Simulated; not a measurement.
## The stack of Bi2Te2Se quintuple layer under bismuthene, upper layer turned by 180° between two gates

How do the bands of the stack of Bi2Te2Se quintuple layer under bismuthene, upper layer turned by 180° follow a displacement field between two gates?

Main program and level: unnamed code; plane-wave DFT, PBE-D3(BJ), built-in PAW.

This is a report of a sequence of runs, with most program output left out.

## Step 1: The starting structure

The cell holds 7 atoms: 2 Te, 4 Bi and 1 Se. Its edges and angles: a = 4.345 Å, b = 4.345 Å, c = 55.190 Å, α = 90.0°, β = 90.0°, γ = 120.0°. Regions: layer 1: Bi2Te2Se quintuple layer, 5 atoms (2 Te, 2 Bi and 1 Se); layer 2: bismuthene, 2 atoms (2 Bi). Vacuum lies along c.

## Step 2: Relaxation

The starting cell is a guess, so the in-plane lattice and the atoms are relaxed first, with the slab cut off from its images along the normal.

Input file input.yaml:

```yaml
crystal:
  lattice:
    - [4.345, 0.0, 0.0]
    - [-2.1725, 3.7628803794, 0.0]
    - [0.0, 0.0, 55.1900000015]
  atoms:
    - { symbol: Te, position: [0.3333333333, 0.6666666667, 0.3904692879] }
    - { symbol: Bi, position: [0.6666666667, 0.3333333333, 0.4203660083] }
    - { symbol: Se, position: [0.0, 0.0, 0.4556984961] }
    - { symbol: Bi, position: [0.3333333333, 0.6666666667, 0.4910309839] }
    - { symbol: Te, position: [0.6666666667, 0.3333333333, 0.5209277043] }
    - { symbol: Bi, position: [0.6666666667, 0.3333333333, 0.5780032614] }
    - { symbol: Bi, position: [0.0, 0.0, 0.6095307121] }
  periodic: [true, true, false]
kpoints:
  mp_grid: { grid: [12, 12, 1] }
hamiltonian:
  xc: pbe
  dispersion: d3bj
scf:
  occupations: { method: fermi_dirac, width: 0.05 }
  convergence: { dr2_threshold: 1.0e-09 }
relax:
  f_tol: 0.004
  max_steps: 90
  cell: {}
output:
  write_potential: true
  write_density: true
  volumetric_format: npy
```

The run is started by

```sh
$ dft run input.yaml --threads 4 --pin off --max-ram 12288MiB --backend cpu --events-out ev --progress --plain --runs-dir out
```

Elapsed: 5.9 min, on 4 threads of Arm Neoverse V1, shared host; peak memory 1.9 GiB; 23 min of CPU time.

Relaxation path:

```csv
step,energy less that of the first step (eV),largest force component (eV/Å),volume (Å³)
1,0.0000,1.3178,902.34
2,-0.2048,0.5442,899.19
3,-0.2753,0.4261,885.21
4,-0.3088,0.2450,875.26
5,-0.3200,0.0085,872.70
6,-0.3200,0.0262,872.83
7,-0.3201,0.0013,872.89
8*,-0.3188,0.0012,872.89
```

Relaxation steps marked * repeat the geometry before them on a plane-wave basis chosen anew for their cell, so energy and pressure can jump there.

Forces are held to the 6 operations that the run works with; a distortion that breaks them can't arise in this run.

```csv
cell as run,before,after,change
a (Å),4.345,4.273,-1.6 %
b (Å),4.345,4.273,-1.6 %
```

The atoms that moved most (Å, along periodic axes as changes of fractional coordinates times the final cell, across vacuum about the mean position):

```csv
atom,dx,dy,dz,length
Bi7,0.000,0.000,0.448,0.448
Bi6,0.000,0.000,0.431,0.431
Bi4,0.000,0.000,-0.283,0.283
Te1,0.000,0.000,-0.203,0.203
Se3,0.000,0.000,-0.173,0.173
Te5,0.000,0.000,-0.143,0.143
Bi2,0.000,0.000,-0.077,0.077
```

The relaxed structure:

```cif
data_structure
_symmetry_space_group_name_H-M 'P 1'
_symmetry_Int_Tables_number 1
_cell_length_a 4.2735
_cell_length_b 4.2735
_cell_length_c 55.1900
_cell_angle_alpha 90.000
_cell_angle_beta 90.000
_cell_angle_gamma 120.000
_cell_volume 872.89
loop_
_atom_site_label
_atom_site_type_symbol
_atom_site_fract_x
_atom_site_fract_y
_atom_site_fract_z
_atom_site_occupancy
Te1 Te 0.33333 0.66667 0.38679 1
Bi2 Bi 0.66667 0.33333 0.41897 1
Se3 Se 0.00000 0.00000 0.45256 1
Bi4 Bi 0.33333 0.66667 0.48590 1
Te5 Te 0.66667 0.33333 0.51834 1
Bi6 Bi 0.66667 0.33333 0.58581 1
Bi7 Bi 0.00000 0.00000 0.61765 1
```

Numbers from this step:

- energy at zero smearing: -69018.8789 eV

The lattice constant a goes from 4.345 to 4.273 Å.

## Step 3: Gated layer, displacement field 0, start network

The slab is cut off from its images along the normal. Two sheets of opposite charge stand for the gates, so the stack stays neutral in a displacement field; barriers ahead of the sheets keep electrons from leaking to them. The uncharged case sets the zero.

The cell differs from the one that the last finished run ended in (c 55.190 → 54.841 Å).

Input file input.yaml:

```yaml
crystal:
  lattice:
    - [4.2734939249, 0.0, 0.0]
    - [-2.1367469624, 3.7009543019, 0.0]
    - [0.0, 0.0, 54.8409043576]
  atoms:
    - { symbol: Te, position: [0.3333333333, 0.6666666667, 0.3838375798] }
    - { symbol: Bi, position: [0.6666666667, 0.3333333333, 0.4162247963] }
    - { symbol: Se, position: [0.0, 0.0, 0.4500213283] }
    - { symbol: Bi, position: [0.3333333333, 0.6666666667, 0.4835780088] }
    - { symbol: Te, position: [0.6666666667, 0.3333333333, 0.5162270247] }
    - { symbol: Bi, position: [0.6666666667, 0.3333333333, 0.5841180547] }
    - { symbol: Bi, position: [0.0, 0.0, 0.6161624202] }
  periodic: [true, true, false]
  symmetry: { detect: true }
kpoints:
  mp_grid: { grid: [42, 42, 1] }
  band_path:
    path: [[0, 0, 0], [0.5, 0, 0], [0.33333333, 0.33333333, 0], [0, 0, 0]]
    npoints: 16
hamiltonian:
  xc: pbe
  dispersion: d3bj
scf:
  occupations: { method: fermi_dirac, width: 0.02585 }
  convergence: { dr2_threshold: 1.0e-10 }
output:
  forces: true
  eigenvalues: true
  dos: { projected: true, e_range: [-3, 3], de: 0.01 }
  write_potential: true
  write_density: true
  volumetric_format: npy
  elf: true
external_charges:
  - { charge: 0, barrier: 10, axis: 3, height: 36.791, sigma: 0.25 }
  - { charge: 0, barrier: 10, axis: 3, height: 18.05, sigma: 0.25 }
```

It took 10 min on 4 threads; peak memory 5.7 GiB; 41 min of CPU time.

This step gave:

- energy at zero smearing: -69018.8214 eV
- potential beyond the upper barrier and gate, less the barrier, from the Fermi level: 3.808 eV

Running mean over a fixed 2.8 Å (it still follows the layers) of the planar mean; beyond a gate it holds the 10 eV model barrier. The electron's electrostatic potential energy less the Fermi level by z:

z (Å), electron's electrostatic potential energy less the Fermi level (eV) and a bar from the least value:
```
        4       14.1 ##############################
        6       14.1 ##############################
        8       14.1 ##############################
       10       14.1 ##############################
       12       14.1 ##############################
       14       14.1 ##############################
       16       14.1 ##############################
       18        9.3 #######################
       20        1.7 ###########
       22       -5.3 #
       24       -4.7 ##
       26       -5.9 
       28       -3.0 ####
       30        1.5 ###########
       32       -5.2 #
       34       -4.6 ##
       36        5.3 #################
       38       13.0 ############################
       40       13.8 ##############################
       42       13.8 ##############################
       44       13.8 ##############################
       46       13.8 ##############################
       48       13.8 ##############################
       50       13.8 #############################
```

The density of states has structure finer than the step of the table below, so its rows give means over 0.1 eV, whole bins alone (the curve runs from -3 to 1.99 eV). Peaks (eV: height): -2.43: 11.3, -1.93: 11.8, -1.63: 13.5, -1.47: 12.6, 1.08: 10.5, 1.24: 12.0, 1.69: 13.6.

Density of states against energy, zero at the Fermi level; means over each step:

```csv
energy (eV),density of states (states/eV a cell)
-2.9,7.31
-2.8,4.79
-2.7,4.12
-2.6,4.66
-2.5,5.54
-2.4,7.12
-2.3,7.61
-2.2,4.80
-2.1,5.77
-2.0,8.19
-1.9,9.31
-1.8,6.88
-1.7,6.28
-1.6,8.43
-1.5,9.84
-1.4,9.27
-1.3,6.01
-1.2,4.05
-1.1,2.20
-1.0,1.94
-0.9,1.84
-0.8,1.85
-0.7,1.98
-0.6,2.86
-0.5,1.51
-0.4,0.562
-0.3,0.443
-0.2,0.413
-0.1,0.349
0.0,0.232
0.1,0.143
0.2,0.201
0.3,0.620
0.4,2.27
0.5,2.74
0.6,2.65
0.7,2.97
0.8,5.71
0.9,5.63
1.0,7.16
1.1,6.61
1.2,6.95
1.3,6.04
1.4,4.25
1.5,6.80
1.6,5.70
1.7,9.09
1.8,6.78
1.9,3.30
```

Projected DOS per atom over height of the atomic layer and energy from the Fermi level. Layers: Te Bi Se Bi Te Bi Bi from below.

Values in states/eV, 22 rows by 7 columns, each cell a mean:
```
0.38 0.77 0.24 0.71 0.36 0.84 0.74
0.95 1.47 0.20 1.34 0.90 1.15 1.04
0.67 1.06 0.11 0.99 0.65 0.82 0.86
0.87 1.20 0.11 1.39 0.85 0.73 0.83
1.00 1.60 0.20 1.60 0.98 0.57 0.67
0.69 1.08 0.15 1.20 0.66 0.10 0.17
0.43 0.64 0.14 0.69 0.40 0.09 0.15
0.13 0.21 0.05 0.21 0.12 0.03 0.06
0.02 0.03 0.01 0.03 0.02 0.05 0.05
0.00 0.01 0.00 0.01 0.00 0.18 0.17
0.01 0.00 0.01 0.02 0.02 0.29 0.27
0.07 0.03 0.09 0.14 0.21 0.85 0.95
0.05 0.01 0.07 0.06 0.12 0.71 0.80
0.18 0.04 0.17 0.07 0.22 0.78 0.86
1.31 0.29 1.15 0.21 1.08 1.07 1.18
1.80 0.32 1.79 0.36 1.86 1.35 1.47
1.51 0.29 1.44 0.32 1.45 0.82 0.95
1.95 0.33 1.82 0.34 1.65 1.00 1.19
1.29 0.24 1.15 0.23 1.16 0.84 0.89
1.37 0.45 0.87 0.41 1.18 1.17 1.04
0.98 0.51 0.39 0.47 0.88 0.59 0.53
1.31 0.81 0.67 0.80 1.25 0.77 0.75
```
Columns: height of the atomic layer (Å) from 21.1 to 33.8 (not evenly spaced); rows upwards: energy from the Fermi level (eV) from -2.98 to 1.97.

Electronic bands along the path, in eV, zero at the Fermi level:

```csv
point,band 51,band 52,band 53,band 54,band 55,band 56,band 57,band 58
Γ,-1.46,-0.62,-0.14,0.01,0.01,0.66,0.66,0.91
halfway,-1.60,-1.37,-0.89,-0.78,0.32,0.98,1.24,1.72
M,-1.94,-1.81,-1.63,-1.48,0.50,1.09,1.34,1.61
halfway,-2.15,-1.96,-1.64,-1.48,1.02,1.07,1.47,1.80
K,-2.24,-2.15,-1.60,-1.45,0.73,1.08,1.71,1.87
halfway,-1.86,-1.48,-1.39,-0.77,0.92,1.07,1.37,1.82
Γ,-1.46,-0.62,-0.14,0.01,0.01,0.66,0.66,0.91
```

Force by atom:

```csv
atom,x (eV/Å),y (eV/Å),z (eV/Å),size
Te1,0.0000,0.0000,0.0538,0.0538
Bi2,0.0000,0.0000,0.0098,0.0098
Se3,0.0000,0.0000,-0.0054,0.0054
Bi4,0.0000,0.0000,-0.0005,0.0005
Te5,0.0000,0.0000,0.0048,0.0048
Bi6,0.0000,0.0000,0.0077,0.0077
Bi7,0.0000,0.0000,-0.0950,0.0950
```

Valence density in the ca plane at fractional y = 0.333, with atoms of Bi and Te within 0.2 Å of it. It is the smooth field of the valence electrons, not physical close to the nuclei.

Ten steps, logarithmic in the rise over the least value, from '0' (0 e/Å³) to '9' (14 e/Å³), each cell a mean:
```
00000000000000000001111222211111011112222210
00000000000000000000112455421000000112455321
00000000000000000000124677641000000123798632
00000000000000000000124788742000000124899732
00000000000000000000113677631000000123688631
00000000000000000000112455421000000112344321
00000000000000000011111222211111111112222210
00000000000000000011211111111111111111111000
00000000000000000112221100011222122211100000
00000000000000000112221100011222122211100000
00000000000000000011111111111111111111111100
```
Columns run along c (16.0 Å, from fractional 0.25 to 0.55 of the cell), rows up along a (4.3 Å). Atoms in or near the plane, at fractional coordinates: Bi at (0.42, 0.67), Te at (0.52, 0.67).

ELF in the ca plane at fractional y = 0.333, with atoms of Bi and Te within 0.2 Å of it. It is the smooth field of the valence electrons, not physical close to the nuclei.

Values, 6 rows by 16 columns, each cell a mean:
```
0.00 0.00 0.00 0.04 0.22 0.36 0.36 0.39 0.27 0.20 0.14 0.45 0.54 0.64 0.21 0.49
0.00 0.00 0.00 0.00 0.03 0.13 0.33 0.23 0.35 0.05 0.09 0.47 0.14 0.46 0.34 0.46
0.00 0.00 0.00 0.01 0.05 0.16 0.34 0.29 0.33 0.06 0.10 0.48 0.23 0.51 0.32 0.48
0.00 0.00 0.00 0.07 0.34 0.47 0.37 0.35 0.27 0.28 0.17 0.41 0.58 0.61 0.16 0.44
0.00 0.00 0.01 0.20 0.61 0.63 0.44 0.14 0.48 0.53 0.29 0.29 0.24 0.15 0.03 0.11
0.00 0.00 0.01 0.17 0.58 0.64 0.43 0.17 0.43 0.50 0.27 0.30 0.36 0.28 0.05 0.19
```
Columns run along c (16.0 Å, from fractional 0.29 to 0.58 of the cell), rows up along a (4.3 Å). Atoms in or near the plane, at fractional coordinates: Bi at (0.42, 0.67), Te at (0.52, 0.67).

Electrostatic potential energy in the ca plane at fractional y = 0.333, with atoms of Bi and Te within 0.2 Å of it. With pseudopotentials it is smooth inside the atoms' cores, unlike the true potential.

Ten even steps from '0' (-50 eV) to '9' (10 eV), each cell a mean:
```
99999998888888777766667778877777766667888877
99999998888888877631136778888777645546788764
99999998888888877400004678888877469964777750
99999998888888876400003678888877479984777740
99999998888888877500004678888877569965787751
99999998888888877642246778888777644446788765
99999998888888777766667778877777776677888877
99999998888887777777777777777777777788888887
99999998888877767777887777777667778888888888
99999998888877777777787777777667778888888888
99999998888887777777777777777777777778888887
```
Columns run along c (16.0 Å, from fractional 0.29 to 0.58 of the cell; values clipped at the 3rd and 97th percentile), rows up along a (4.3 Å). Atoms in or near the plane, at fractional coordinates: Bi at (0.42, 0.67), Te at (0.52, 0.67).

There is no gap.

## Step 4: Gated layer, displacement field 0.543 V/nm

Edit input.yaml of step 3 so:

```diff
@@ -29,3 +29,2 @@
   eigenvalues: true
-  dos: { projected: true, e_range: [-3, 3], de: 0.01 }
   write_potential: true
@@ -33,5 +32,6 @@
   volumetric_format: npy
-  elf: true
 external_charges:
   - { charge: 0, barrier: 10, axis: 3, height: 36.791, sigma: 0.25 }
+  - { charge: -0.004745, axis: 3, height: 38.291, sigma: 0.42 }
   - { charge: 0, barrier: 10, axis: 3, height: 18.05, sigma: 0.25 }
+  - { charge: 0.004745, axis: 3, height: 16.55, sigma: 0.42 }
```

Run time: 11 min. Hardware: 4 threads; peak memory 5.8 GiB; 45 min of CPU time.

This step gave:

```yaml
energy_at_zero_smearing: -69018.8221 eV
potential_beyond_the_upper_barrier_and_gate_less_the_barrier_from_the_fermi_level: 3.987 eV
```

Electronic bands along the path, in eV, zero at the Fermi level:

```csv
point,band 51,band 52,band 53,band 54,band 55,band 56,band 57,band 58
Γ,-1.47,-0.62,-0.15,0.02,0.02,0.64,0.64,0.91
halfway,-1.62,-1.39,-0.88,-0.78,0.31,0.98,1.23,1.71
M,-1.95,-1.82,-1.64,-1.47,0.48,1.08,1.32,1.61
halfway,-2.15,-1.97,-1.64,-1.49,1.00,1.05,1.47,1.80
K,-2.24,-2.14,-1.62,-1.46,0.71,1.08,1.69,1.85
halfway,-1.86,-1.49,-1.41,-0.77,0.90,1.05,1.35,1.83
Γ,-1.47,-0.62,-0.15,0.02,0.02,0.64,0.64,0.91
```

Force by atom:

```csv
atom,x (eV/Å),y (eV/Å),z (eV/Å),size
Te1,0.0000,0.0000,0.0526,0.0526
Bi2,0.0000,0.0000,0.0187,0.0187
Se3,0.0000,0.0000,-0.0162,0.0162
Bi4,0.0000,0.0000,0.0060,0.0060
Te5,0.0000,0.0000,0.0027,0.0027
Bi6,0.0000,0.0000,0.0043,0.0043
Bi7,0.0000,0.0000,-0.0897,0.0897
```

There is no gap.

Of the bands kept, 2 cross the Fermi level on this path.

## Step 5: Gated layer, displacement field 1.09 V/nm

Edit input.yaml of step 4 so:

```diff
@@ -34,4 +34,4 @@
   - { charge: 0, barrier: 10, axis: 3, height: 36.791, sigma: 0.25 }
-  - { charge: -0.004745, axis: 3, height: 38.291, sigma: 0.42 }
+  - { charge: -0.00949, axis: 3, height: 38.291, sigma: 0.42 }
   - { charge: 0, barrier: 10, axis: 3, height: 18.05, sigma: 0.25 }
-  - { charge: 0.004745, axis: 3, height: 16.55, sigma: 0.42 }
+  - { charge: 0.00949, axis: 3, height: 16.55, sigma: 0.42 }
```

Run time: 11 min. Hardware: 4 threads; peak memory 5.7 GiB; 43 min of CPU time.

There is no gap.

## Step 6: Gated layer, displacement field 2.17 V/nm

Edit input.yaml of step 5 so:

```diff
@@ -29,2 +29,3 @@
   eigenvalues: true
+  dos: { projected: true, e_range: [-3, 3], de: 0.01 }
   write_potential: true
@@ -32,6 +33,7 @@
   volumetric_format: npy
+  elf: true
 external_charges:
   - { charge: 0, barrier: 10, axis: 3, height: 36.791, sigma: 0.25 }
-  - { charge: -0.00949, axis: 3, height: 38.291, sigma: 0.42 }
+  - { charge: -0.018979, axis: 3, height: 38.291, sigma: 0.42 }
   - { charge: 0, barrier: 10, axis: 3, height: 18.05, sigma: 0.25 }
-  - { charge: 0.00949, axis: 3, height: 16.55, sigma: 0.42 }
+  - { charge: 0.018979, axis: 3, height: 16.55, sigma: 0.42 }
```

Wall time 11 min (4 threads); peak memory 5.7 GiB; 43 min of CPU time.

There is no gap.

## Step 7: Gated layer, displacement field 4.34 V/nm

Edit input.yaml of step 6 so:

```diff
@@ -36,4 +36,4 @@
   - { charge: 0, barrier: 10, axis: 3, height: 36.791, sigma: 0.25 }
-  - { charge: -0.018979, axis: 3, height: 38.291, sigma: 0.42 }
+  - { charge: -0.037958, axis: 3, height: 38.291, sigma: 0.42 }
   - { charge: 0, barrier: 10, axis: 3, height: 18.05, sigma: 0.25 }
-  - { charge: 0.018979, axis: 3, height: 16.55, sigma: 0.42 }
+  - { charge: 0.037958, axis: 3, height: 16.55, sigma: 0.42 }
```

Run time: 11 min. Hardware: 4 threads; peak memory 5.7 GiB.

There is no gap.

## Step 8: The series together

This step: plane-wave DFT, PBE-D3(BJ), built-in PAW; response to a displacement field between two gates.

The potential behind each gate is read from every run and counted from the uncharged case.

Numbers from this step:

```yaml
electrostatic_distance_between_the_gates: 6.951 Å
geometric_distance_between_the_gates: 21.74 Å
```

(Continued in part 2 of 2.)

[Logs are printed without paths, hosts, clocks, repeated set-up lines and the standing remarks that a program may print on its own settings, such as how far it seeks lower states.]

[Hosts, paths, dates, database ids (printed as entryN), source tags and the programs' standing remarks are cut or masked in the printed files.]

[Maps of the electrostatic potential energy from the program leave out the sawtooth potential of an applied field or a dipole correction, so their vacuum need not be flat; planar profiles and work functions include it.]
